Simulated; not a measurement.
# Simulated STM of Cu(110)-(2x1)-Pb, longbridge site, part 3 of 3

Wanted: filled- and empty-state images of Cu(110)-(2x1)-Pb, longbridge site.

Plane-wave DFT, PBE, built-in PAW (the session's first sound run).

So far, work function, upper face (eV): step 2 (relaxation) 3.70; step 3 (band densities for the images) 3.72.

### 4. A changed input

Level of this step: plane-wave DFT, PBE, built-in PAW; Tersoff-Hamann images.

A run with a changed input: it repeats the earlier run that gave the images with kpoints.mp_grid.grid from [16, 12, 1] to [4, 3, 1]; its output block differs too.

Input file input.yaml:

```yaml
crystal:
  lattice:
    - [3.61, 0.0, 0.0]
    - [0.0, 5.1053109602, 0.0]
    - [0.0, 0.0, 24.2915202365]
  atoms:
    - { symbol: Cu, position: [0.0, 0.0, 0.349916346] }
    - { symbol: Cu, position: [0.0, 0.5, 0.349916346] }
    - { symbol: Cu, position: [0.5, 0.25, 0.4024584565] }
    - { symbol: Cu, position: [0.5, 0.75, 0.4024584565] }
    - { symbol: Cu, position: [0.0, 0.0, 0.4528268102] }
    - { symbol: Cu, position: [0.0, 0.5, 0.4557871993] }
    - { symbol: Cu, position: [0.5, 0.2541268236, 0.5089030041] }
    - { symbol: Cu, position: [0.5, 0.7458731764, 0.5089030041] }
    - { symbol: Cu, position: [0.0, 0.0, 0.5536451925] }
    - { symbol: Cu, position: [0.0, 0.5, 0.5636273668] }
    - { symbol: Pb, position: [0.5, 0.0, 0.6331267544] }
kpoints:
  mp_grid: { grid: [4, 3, 1] }
hamiltonian:
  xc: pbe
scf:
  occupations: { method: fermi_dirac, width: 0.05 }
  convergence: { dr2_threshold: 1.0e-09 }
  n_extra_bands: 23
efield:
  axis: 3
  dipole_correction: true
  ramp_position: 0.97
  ramp_width: 0.06
output:
  band_densities: [{ e_range: [-0.5, 0] }, { e_range: [0, 0.5] }]
  write_potential: true
  write_density: true
  volumetric_format: npy
```

The run is started by

```
$ dft run input.yaml --threads 4 --pin off --max-ram 6144MiB --backend cpu --events-out ev --progress --plain --runs-dir out
```

Numbers of over 12 decimals in the logs are rounded to 6 here.

The log of the run:

```text
[...]
Crystal: 11 atoms, lattice volume = 447.697 Å³
Basis set: ecut = 420 eV, 8725 PW (Γ)
Bands: 125, of which v1, the nominal top of the filled ones, is band 102 counted from 1 (101 counted from 0)
Symmetry: 4 space group operations
[...]
k-points: 6 of 12
[...]
SCF iter   1: F=—  HF=-78154.841004 eV  |F-HF|=—  |Δ(HF+E_count)|=         —  Δρ=2.57e-3  dr2=7.07e-2  ethr=1.77e-3  p=0.023 e·Å  D=9.34e-3 V/Å  ΔV_dip=-0.23 eV  dr2_dipole=2.80e-2  V_vac-E_F(+/−)=3.88/4.11 eV  ⟨swp⟩=8.7  Hψ=3403  notcnv=0  defer=40
[...]
SCF iter  15: F=-78154.847100 eV  HF=-78154.847100 eV  |F-HF|=1.91e-9  |Δ(HF+E_count)|=   2.17e-9  Δρ=3.38e-7  dr2=3.79e-10  ethr=1.00e-12  p=0.052 e·Å  D=2.11e-2 V/Å  ΔV_dip=-0.51 eV  dr2_dipole=3.11e-14  V_vac-E_F(+/−)=3.56/4.07 eV  ⟨swp⟩=17.0  Hψ=3299  notcnv=0
SCF 1 converged in 15 iterations: F = -78154.847100 eV  dr2 = 3.79e-10
[...]
SCF converged after 15 iterations
Free energy (F): -78154.847100 eV
[...]
Internal energy: -78154.797757 eV  (E = F + TS)
E sigma→0 (E₀):  -78154.822428 eV
Entropy (-TS):   -0.049343 eV (-4.486 meV/atom)
Fermi energy:    2.650514 eV
Dipole field:    D = 0.021075 V/Å  (p = 0.052143 e·Å, saw-weighted, corrected)
Work function:   Φ+ = 3.5629 eV   Φ− = 4.0749 eV
[...]
--- Band table (eV; the first three rows and the last of 6) ---
  k-point 0: bands = [... 98 lower, 1.2953, 2.0879, 2.5210, 2.6843, 2.8357, 3.1146, 3.9097, 4.3529, ... 19 higher]
  k-point 1: bands = [... 98 lower, 1.0987, 1.1270, 1.3552, 1.7688, 3.0319, 3.8177, 5.4114, 5.9628, ... 19 higher]
  k-point 2: bands = [... 98 lower, 1.3401, 1.9844, 2.3669, 2.6260, 3.0028, 3.3002, 3.3070, 3.9241, ... 19 higher]
  k-point 5: bands = [... 98 lower, 1.2933, 1.7135, 1.8127, 2.0712, 2.1118, 3.0835, 3.1293, 3.3394, ... 19 higher]
--- Band densities, each state counted as filled ---
  window                                       electrons  max residual (eV)  cut levels
  e_range: [-0.5, 0]                            1.500000             1.7e-6           0
  e_range: [0, 0.5]                             2.833333             2.8e-5           0
```

It took 17 s on 4 threads of Arm Neoverse V2, shared host; peak memory 1.4 GiB.

| quantity | this run | earlier run | difference |
| --- | --- | --- | --- |
| work function, upper face (eV) | 3.563 | 3.721 | -0.16 |
| work function, lower face (eV) | 4.075 | 4.182 | -0.11 |
| dipole along the normal (e·Å) | 0.05214 | 0.04691 | 0.0052 |
| decay constant at -0.5 V (Å⁻¹) | 1.069 | 1.106 | -0.037 |
| corrugation at -0.5 V, setpoint from 3.5 Å (Å) | 0.4298 | 0.4982 | -0.068 |
| decay constant at +0.5 V (Å⁻¹) | 0.9722 | 0.9382 | 0.034 |
| corrugation at +0.5 V, setpoint from 3.5 Å (Å) | 0.7517 | 0.6685 | 0.083 |

What moves beyond 0.01 in its unit (for the dipole 0.5 % and 5e-5 e·Å, for corrugations under 0.1 Å a tenth of their size): dipole along the normal (+0.00523 e·Å), work function, upper face (-0.158 eV), work function, lower face (-0.107 eV), corrugation at +0.5 V, setpoint from 3.5 Å (+0.0833 Å) and corrugation at -0.5 V, setpoint from 3.5 Å (-0.0684 Å), among others.

The change shows in the results, which are not taken further.

### 5. Varying the input

An input spoilt on purpose, to show how the run answers: it repeats the earlier run that gave the images with efield.axis from 3 to 0, and scf.max_iter set to 100; its output block differs too.

input.yaml: that of step 4 with these lines changed.

```diff
@@ -18,3 +18,3 @@
 kpoints:
-  mp_grid: { grid: [4, 3, 1] }
+  mp_grid: { grid: [16, 12, 1] }
 hamiltonian:
@@ -25,4 +25,5 @@
   n_extra_bands: 23
+  max_iter: 100
 efield:
-  axis: 3
+  axis: 0
   dipole_correction: true
```

The log of the run:

```text
Error: invalid value for `efield.axis`: must be in [1, 3]; got 0
```

It took 0.02 s on 4 threads; peak memory 0.03 GiB.

The input was rejected at the start.

The program's message: “Error: invalid value for `efield.axis`: must be in [1, 3]; got 0”

The fault put into the input: an axis of 0, outside the range 1 to 3.

### 6. Summary of results

```
work function                                                         : 3.72 eV
filled states, sample bias -0.1 V, setpoint the mean density at 3.5 Å : corrugation 0.51 Å, highest over Pb
filled states, sample bias -0.5 V, setpoint the mean density at 3.5 Å : corrugation 0.50 Å, highest over Pb
filled states, sample bias -1 V, setpoint the mean density at 3.5 Å   : corrugation 0.61 Å, highest over Pb
empty states, sample bias +0.1 V, setpoint the mean density at 3.5 Å  : corrugation 0.26 Å, highest over Pb
empty states, sample bias +0.5 V, setpoint the mean density at 3.5 Å  : corrugation 0.67 Å, highest over Pb
empty states, sample bias +1 V, setpoint the mean density at 3.5 Å    : corrugation 0.68 Å, highest over Pb
```

**Reading.** The bright spots lie over Pb in the filled states and over Pb in the empty states, with corrugations from 0.26 to 0.68 Å. Between 3 and 5 Å the density falls as exp(−2κz) with κ from 0.94 to 1.13 Å⁻¹, so the current drops by a factor of 6.5 to 9.6 per ångström. Windows of 0.1 eV or less hold few states of the mesh, so their images are sensitive to sampling. The Tersoff-Hamann model takes an s-wave tip and leaves out forces between tip and sample. The in-plane cell was held at the value typed in, not relaxed. Spin-orbit coupling is left out, which matters for the bands of elements this heavy.

[Logs are printed without paths, hosts, clocks, repeated set-up lines and the standing remarks that a program may print on its own settings, such as how far it seeks lower states.]

[Hosts, paths, dates, database ids (printed as entryN), source tags and the programs' standing remarks are cut or masked in the printed files.]
